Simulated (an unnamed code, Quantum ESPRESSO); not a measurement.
# Li3SI (invented, antiperovskite type): band edges in two programs, part 4 of 6

Aim: do two plane-wave programs agree on the gap, masses and deformation potentials of Li3SI (invented, antiperovskite type)?

Quantum ESPRESSO 7.5 and the unnamed code; DFT LDA, scalar-relativistic, plane waves, PseudoDojo norm-conserving pseudopotentials.

So far, electron density-of-states mass at 300 K (m_e): step 5 (transport from the interpolated bands, Quantum ESPRESSO) 0.716.

## (7) Zone-centre phonons and dielectric response, Quantum ESPRESSO

The response to fields and displacements at Γ gives ε∞, the Born charges and the optical modes.

This step: DFT LDA, scalar-relativistic, plane waves, PseudoDojo norm-conserving pseudopotentials (Quantum ESPRESSO 7.5).

File ph.in:

```
phonons
&INPUTPH
  prefix = 'x'
  outdir = './tmp'
  fildyn = 'g.dyn'
  tr2_ph = 1.0d-16
  epsil  = .true.
/
0.000000000 0.000000000 0.000000000
```

File scf.in:

```
&CONTROL
  calculation = 'scf'
  prefix      = 'x'
  outdir      = './tmp'
  pseudo_dir  = './pseudo'
  tprnfor     = .true.
  tstress     = .true.
/
&SYSTEM
  ibrav       = 0
  nat         = 5
  ntyp        = 3
  ecutwfc     = 74.0
  occupations = 'fixed'
  nbnd        = 13
/
&ELECTRONS
  conv_thr         = 1.0d-12
  mixing_beta      = 0.7
  electron_maxstep = 100
/
ATOMIC_SPECIES
 I     126.9045  I.upf
 S      32.0600  S.upf
 Li      6.9400  Li.upf
CELL_PARAMETERS angstrom
     4.610377000    0.000000000    0.000000000
     0.000000000    4.610377000    0.000000000
     0.000000000    0.000000000    4.610377000
ATOMIC_POSITIONS crystal
 I      0.000000000   0.000000000   0.000000000
 S      0.500000000   0.500000000   0.500000000
 Li     0.500000000   0.500000000   0.000000000
 Li     0.500000000   0.000000000   0.500000000
 Li     0.000000000   0.500000000   0.500000000
K_POINTS automatic
 4 4 4 0 0 0
```

The run is started by

```sh
$ OMP_NUM_THREADS=1 mpirun -n 4 ph.x -nk 4 -in ph.in > ph.out
```

Output:

```text
[banner, memory and clock lines left out]
Program PHONON v.7.5

     ./tmp/x.save/

     IMPORTANT: XC functional enforced from input :
     Exchange-correlation= PW
                           (   1   4   0   0   0   0   0)
     Any further DFT definition will be discarded
     Please, verify this is what you really want

     G-vector sticks info

     Reading collected, re-writing distributed wavefunctions in ./tmp/

     Number and degeneracy of irreps per q-point
       N         xq(1)         xq(2)         xq(3)   N irreps
       1   0.000000000   0.000000000   0.000000000       5
        3   3   3   3   3

     Calculation of q =    0.0000000   0.0000000   0.0000000

     phonons

     bravais-lattice index     =            0
     lattice parameter (alat)  =       8.7123  a.u.
     unit-cell volume          =     661.3113 (a.u.)^3
     number of atoms/cell      =            5
     number of atomic types    =            3
     kinetic-energy cut-off    =      74.0000  Ry
     charge density cut-off    =     296.0000  Ry
     convergence threshold     =      1.0E-16
     beta                      =       0.7000
     number of iterations used =            4
     Exchange-correlation= PW
                           (   1   4   0   0   0   0   0)

     celldm(1)=    8.71235  celldm(2)=    0.00000  celldm(3)=    0.00000
     celldm(4)=    0.00000  celldm(5)=    0.00000  celldm(6)=    0.00000

     crystal axes: (cart. coord. in units of alat)
               a(1) = (  1.0000  0.0000  0.0000 )
               a(2) = (  0.0000  1.0000  0.0000 )
               a(3) = (  0.0000  0.0000  1.0000 )

     reciprocal axes: (cart. coord. in units 2 pi/alat)
               b(1) = (  1.0000  0.0000  0.0000 )
               b(2) = (  0.0000  1.0000  0.0000 )
               b(3) = (  0.0000  0.0000  1.0000 )

     Atoms inside the unit cell:

     Cartesian axes

     site n.  atom      mass           positions (alat units)
        1  I     126.9045   tau(    1) = (    0.00000    0.00000    0.00000  )
        2  S      32.0600   tau(    2) = (    0.50000    0.50000    0.50000  )
        3  Li      6.9400   tau(    3) = (    0.50000    0.50000    0.00000  )
        4  Li      6.9400   tau(    4) = (    0.50000    0.00000    0.50000  )
        5  Li      6.9400   tau(    5) = (    0.00000    0.50000    0.50000  )

     Computing dynamical matrix for
                    q = (   0.0000000   0.0000000   0.0000000 )

     49 Sym.Ops. (with q -> -q+G )

     G cutoff =  569.1183  (  57051 G-vectors)     FFT grid: ( 48, 48, 48)
     number of k points=    10
                       cart. coord. in units 2pi/alat
        k(    1) = (   0.0000000   0.0000000   0.0000000), wk =   0.0312500
        k(    2) = (   0.0000000   0.0000000   0.2500000), wk =   0.1875000
        k(    3) = (   0.0000000   0.0000000  -0.5000000), wk =   0.0937500
        k(    4) = (   0.0000000   0.2500000   0.2500000), wk =   0.3750000
        k(    5) = (   0.0000000   0.2500000  -0.5000000), wk =   0.3750000
        k(    6) = (   0.0000000  -0.5000000  -0.5000000), wk =   0.0937500
        k(    7) = (   0.2500000   0.2500000   0.2500000), wk =   0.2500000
        k(    8) = (   0.2500000   0.2500000  -0.5000000), wk =   0.3750000
        k(    9) = (   0.2500000  -0.5000000  -0.5000000), wk =   0.1875000
        k(   10) = (  -0.5000000  -0.5000000  -0.5000000), wk =   0.0312500

     PseudoPot. # 1 for I  read from file:
     ./pseudo/I.upf
     Pseudo is Norm-conserving + core correction, Zval =  7.0
     Using radial grid of 1182 points,  6 beta functions with:
                l(1) =   0
                l(2) =   0
                l(3) =   1
                l(4) =   1
                l(5) =   2
                l(6) =   2

     PseudoPot. # 2 for S  read from file:
     ./pseudo/S.upf
     Pseudo is Norm-conserving + core correction, Zval =  6.0
     Using radial grid of 1132 points,  6 beta functions with:
                l(1) =   0
                l(2) =   0
                l(3) =   1
                l(4) =   1
                l(5) =   2
                l(6) =   2

     PseudoPot. # 3 for Li read from file:
     ./pseudo/Li.upf
     Pseudo is Norm-conserving, Zval =  3.0
     Using radial grid of 1944 points,  4 beta functions with:
                l(1) =   0
                l(2) =   0
                l(3) =   1
                l(4) =   1

     Mode symmetry, O_h (m-3m)  point group:

     Electric field:
     Dielectric constant
     Born effective charges as d Force / d E

     Atomic displacements:
     There are    5 irreducible representations

     Representation     1      3 modes -  To be done

     Representation     2      3 modes -  To be done

     Representation     3      3 modes -  To be done

     Representation     4      3 modes -  To be done

     Representation     5      3 modes -  To be done

     Alpha used in Ewald sum =   2.8000

     Electric Fields Calculation

      thresh= 1.000E-02 alpha_mix =  0.700 |ddv_scf|^2 =  1.604E-07

      thresh= 4.005E-05 alpha_mix =  0.700 |ddv_scf|^2 =  1.782E-08

      thresh= 1.335E-05 alpha_mix =  0.700 |ddv_scf|^2 =  3.592E-10

      thresh= 1.895E-06 alpha_mix =  0.700 |ddv_scf|^2 =  2.717E-11

      thresh= 5.212E-07 alpha_mix =  0.700 |ddv_scf|^2 =  3.654E-13

      thresh= 6.045E-08 alpha_mix =  0.700 |ddv_scf|^2 =  3.301E-15

      thresh= 5.746E-09 alpha_mix =  0.700 |ddv_scf|^2 =  8.614E-17

     End of electric fields calculation

          Dielectric constant in cartesian axis

          (       4.570349911       0.000000000       0.000000000 )
          (       0.000000000       4.570349911       0.000000000 )
          (       0.000000000       0.000000000       4.570349911 )

          Effective charges (d Force / dE) in cartesian axis without acoustic sum rule applied (asr)

           atom    1  I     Mean Z*:       -1.52917
      Ex  (       -1.52917        0.00000        0.00000 )
      Ey  (        0.00000       -1.52917        0.00000 )
      Ez  (        0.00000        0.00000       -1.52917 )
           atom    2  S     Mean Z*:       -2.07642
      Ex  (       -2.07642        0.00000        0.00000 )
      Ey  (        0.00000       -2.07642        0.00000 )
      Ez  (        0.00000        0.00000       -2.07642 )
           atom    3  Li    Mean Z*:        1.18956
      Ex  (        1.19285        0.00000        0.00000 )
      Ey  (        0.00000        1.19285        0.00000 )
      Ez  (        0.00000        0.00000        1.18298 )
           atom    4  Li    Mean Z*:        1.18956
      Ex  (        1.19285        0.00000        0.00000 )
      Ey  (        0.00000        1.18298        0.00000 )
      Ez  (        0.00000        0.00000        1.19285 )
[...]
Ez  (        0.00000        0.00000        1.19285 )

          Effective charges Sum: Mean:       -0.03691
             -0.03691        0.00000        0.00000
              0.00000       -0.03691        0.00000
              0.00000        0.00000       -0.03691

          Effective charges (d Force / dE) in cartesian axis with asr applied:
           atom    1  I     Mean Z*:       -1.52178
      E*x (       -1.52178        0.00000        0.00000 )
      E*y (        0.00000       -1.52178        0.00000 )
      E*z (        0.00000        0.00000       -1.52178 )
           atom    2  S     Mean Z*:       -2.06904
      E*x (       -2.06904        0.00000        0.00000 )
      E*y (        0.00000       -2.06904        0.00000 )
      E*z (        0.00000        0.00000       -2.06904 )
           atom    3  Li    Mean Z*:        1.19694
      E*x (        1.20023        0.00000        0.00000 )
      E*y (        0.00000        1.20023        0.00000 )
      E*z (        0.00000        0.00000        1.19036 )
           atom    4  Li    Mean Z*:        1.19694
      E*x (        1.20023        0.00000        0.00000 )
      E*y (        0.00000        1.19036        0.00000 )
      E*z (        0.00000        0.00000        1.20023 )
           atom    5  Li    Mean Z*:        1.19694
      E*x (        1.19036        0.00000        0.00000 )
      E*y (        0.00000        1.20023        0.00000 )
      E*z (        0.00000        0.00000        1.20023 )

     Representation #   1 modes #   1   2   3

     Self-consistent Calculation

      thresh= 1.000E-02 alpha_mix =  0.700 |ddv_scf|^2 =  4.742E-08

      thresh= 2.178E-05 alpha_mix =  0.700 |ddv_scf|^2 =  1.274E-08

      thresh= 1.129E-05 alpha_mix =  0.700 |ddv_scf|^2 =  3.121E-10

      thresh= 1.766E-06 alpha_mix =  0.700 |ddv_scf|^2 =  5.267E-12

      thresh= 2.295E-07 alpha_mix =  0.700 |ddv_scf|^2 =  1.396E-13

      thresh= 3.736E-08 alpha_mix =  0.700 |ddv_scf|^2 =  1.529E-15

      thresh= 3.910E-09 alpha_mix =  0.700 |ddv_scf|^2 =  4.758E-17

     End of self-consistent calculation

     Convergence has been achieved

     Representation #   2 modes #   4   5   6

     Self-consistent Calculation

      thresh= 1.000E-02 alpha_mix =  0.700 |ddv_scf|^2 =  1.499E-07

      thresh= 3.872E-05 alpha_mix =  0.700 |ddv_scf|^2 =  5.836E-08

[...]
End of self-consistent calculation

     Convergence has been achieved

     Representation #   3 modes #   7   8   9

     Self-consistent Calculation

[...]
End of self-consistent calculation

     Convergence has been achieved

     Representation #   4 modes #  10  11  12

     Self-consistent Calculation

[...]
thresh= 3.715E-08 alpha_mix =  0.700 |ddv_scf|^2 =  1.402E-15

      thresh= 3.745E-09 alpha_mix =  0.700 |ddv_scf|^2 =  1.216E-16

      thresh= 1.103E-09 alpha_mix =  0.700 |ddv_scf|^2 =  2.063E-19

     End of self-consistent calculation

     Convergence has been achieved

     Representation #   5 modes #  13  14  15

     Self-consistent Calculation

      thresh= 1.000E-02 alpha_mix =  0.700 |ddv_scf|^2 =  1.879E-08

      thresh= 1.371E-05 alpha_mix =  0.700 |ddv_scf|^2 =  4.783E-10

      thresh= 2.187E-06 alpha_mix =  0.700 |ddv_scf|^2 =  2.483E-12

      thresh= 1.576E-07 alpha_mix =  0.700 |ddv_scf|^2 =  1.023E-14

      thresh= 1.011E-08 alpha_mix =  0.700 |ddv_scf|^2 =  3.253E-17

     End of self-consistent calculation

     Convergence has been achieved

     Number of q in the star =    1
     List of q in the star:
          1   0.000000000   0.000000000   0.000000000

          Dielectric constant in cartesian axis

          (       4.570349911       0.000000000       0.000000000 )
          (       0.000000000       4.570349911       0.000000000 )
          (       0.000000000       0.000000000       4.570349911 )

          Effective charges (d Force / dE) in cartesian axis without acoustic sum rule applied (asr)

           atom    1  I     Mean Z*:       -1.52917
      Ex  (       -1.52917        0.00000        0.00000 )
      Ey  (        0.00000       -1.52917        0.00000 )
      Ez  (        0.00000        0.00000       -1.52917 )
           atom    2  S     Mean Z*:       -2.07642
      Ex  (       -2.07642        0.00000        0.00000 )
      Ey  (        0.00000       -2.07642        0.00000 )
      Ez  (        0.00000        0.00000       -2.07642 )
           atom    3  Li    Mean Z*:        1.18956
      Ex  (        1.19285        0.00000        0.00000 )
      Ey  (        0.00000        1.19285        0.00000 )
      Ez  (        0.00000        0.00000        1.18298 )
           atom    4  Li    Mean Z*:        1.18956
      Ex  (        1.19285        0.00000        0.00000 )
      Ey  (        0.00000        1.18298        0.00000 )
      Ez  (        0.00000        0.00000        1.19285 )
           atom    5  Li    Mean Z*:        1.18956
      Ex  (        1.18298        0.00000        0.00000 )
      Ey  (        0.00000        1.19285        0.00000 )
      Ez  (        0.00000        0.00000        1.19285 )

          Effective charges Sum: Mean:       -0.03691
             -0.03691        0.00000        0.00000
              0.00000       -0.03691        0.00000
              0.00000        0.00000       -0.03691

          Effective charges (d Force / dE) in cartesian axis with asr applied:
           atom    1  I     Mean Z*:       -1.52178
      E*x (       -1.52178        0.00000        0.00000 )
      E*y (        0.00000       -1.52178        0.00000 )
      E*z (        0.00000        0.00000       -1.52178 )
           atom    2  S     Mean Z*:       -2.06904
      E*x (       -2.06904        0.00000        0.00000 )
      E*y (        0.00000       -2.06904        0.00000 )
      E*z (        0.00000        0.00000       -2.06904 )
           atom    3  Li    Mean Z*:        1.19694
      E*x (        1.20023        0.00000        0.00000 )
      E*y (        0.00000        1.20023        0.00000 )
      E*z (        0.00000        0.00000        1.19036 )
           atom    4  Li    Mean Z*:        1.19694
      E*x (        1.20023        0.00000        0.00000 )
      E*y (        0.00000        1.19036        0.00000 )
      E*z (        0.00000        0.00000        1.20023 )
           atom    5  Li    Mean Z*:        1.19694
      E*x (        1.19036        0.00000        0.00000 )
      E*y (        0.00000        1.20023        0.00000 )
      E*z (        0.00000        0.00000        1.20023 )

     Diagonalizing the dynamical matrix

     q = (    0.000000000   0.000000000   0.000000000 )

 **************************************************************************
     freq (    1) =      -1.188064 [THz] =     -39.629561 [cm-1]
     freq (    2) =      -1.188064 [THz] =     -39.629561 [cm-1]
     freq (    3) =      -1.188064 [THz] =     -39.629561 [cm-1]
     freq (    4) =      -1.106037 [THz] =     -36.893425 [cm-1]
     freq (    5) =      -1.106037 [THz] =     -36.893425 [cm-1]
     freq (    6) =      -1.106037 [THz] =     -36.893425 [cm-1]
     freq (    7) =       0.188155 [THz] =       6.276172 [cm-1]
     freq (    8) =       0.188155 [THz] =       6.276172 [cm-1]
     freq (    9) =       0.188155 [THz] =       6.276172 [cm-1]
     freq (   10) =       4.091313 [THz] =     136.471520 [cm-1]
     freq (   11) =       4.091313 [THz] =     136.471520 [cm-1]
     freq (   12) =       4.091313 [THz] =     136.471520 [cm-1]
     freq (   13) =      15.736454 [THz] =     524.911600 [cm-1]
     freq (   14) =      15.736454 [THz] =     524.911600 [cm-1]
     freq (   15) =      15.736454 [THz] =     524.911600 [cm-1]
 **************************************************************************

     Mode symmetry, O_h (m-3m)  point group:

     freq (   1-   3) =        -39.6  [cm-1]   --> T_2u G_25  G_5-
     freq (   4-   6) =        -36.9  [cm-1]   --> T_1u G_15  G_4- I
     freq (   7-   9) =          6.3  [cm-1]   --> T_1u G_15  G_4- I
     freq (  10-  12) =        136.5  [cm-1]   --> T_1u G_15  G_4- I
     freq (  13-  15) =        524.9  [cm-1]   --> T_1u G_15  G_4- I
```

ε∞:

```
4.57 0.00 0.00
0.00 4.57 0.00
0.00 0.00 4.57
```

Born charge (rows field, columns displacement), before the sum rule (e), principal values of the symmetric part by kind of site:

```
atom  atoms with these values    low  middle   high   mean
  I1                        1  -1.53   -1.53  -1.53  -1.53
  S2                        1  -2.08   -2.08  -2.08  -2.08
 Li3                        3   1.18    1.19   1.19   1.19
```

In full for S2:

```
-2.08  0.00  0.00
 0.00 -2.08  0.00
 0.00  0.00 -2.08
```

Normalised displacements of the dynamical-matrix file; no sum rule. The modes at Γ (shares of kinetic energy by element, %) (negative means imaginary):

```
mode  frequency (cm⁻¹)          symmetry  I %  S %  Li %
   1             -39.6    T_2u G_25 G_5-    0    0   100
   2             -39.6    T_2u G_25 G_5-    0    0   100
   3             -39.6    T_2u G_25 G_5-    0    0   100
   4             -36.9  T_1u G_15 G_4- I   18    3    79
   5             -36.9  T_1u G_15 G_4- I   18    3    79
   6             -36.9  T_1u G_15 G_4- I   18    3    80
   7               6.3  T_1u G_15 G_4- I   69   18    13
   8               6.3  T_1u G_15 G_4- I   69   18    13
   9               6.3  T_1u G_15 G_4- I   69   18    13
  10             136.5  T_1u G_15 G_4- I   13   63    24
  11             136.5  T_1u G_15 G_4- I   13   63    24
  12             136.5  T_1u G_15 G_4- I   13   63    24
  13             524.9  T_1u G_15 G_4- I    0   16    84
  14             524.9  T_1u G_15 G_4- I    0   16    84
  15             524.9  T_1u G_15 G_4- I    0   16    84
```

Displacements in mode 3 (-39.6 cm⁻¹), the largest set to 1:
```
I1   0.00  0.00  0.00
S2   0.00  0.00  0.00
Li3  0.00  0.01  0.00
Li4  0.00  0.00  1.00
Li5  0.00 -0.01 -1.00
```

Displacements in mode 11 (136.5 cm⁻¹), the largest set to 1:
```
I1  -0.07 -0.04  0.23
S2   0.29  0.18 -1.00
Li3 -0.20 -0.12 -0.90
Li4 -0.20  0.16  0.69
Li5  0.27 -0.12  0.69
```

The ε∞ is isotropic, 4.57. Mean Born charge (rows field, columns displacement), before the sum rule: I1 -1.53, S2 -2.08, Li3 1.19 e.

[end of part 4 of 6]

[Launcher and loader lines and one remark on files are left out of these logs.]

[Logs are printed without paths, hosts, clocks, repeated set-up lines and the standing remarks that a program may print on its own settings, such as how far it seeks lower states.]

[Hosts, paths, dates, database ids (printed as entryN), source tags and the programs' standing remarks are cut or masked in the printed files.]
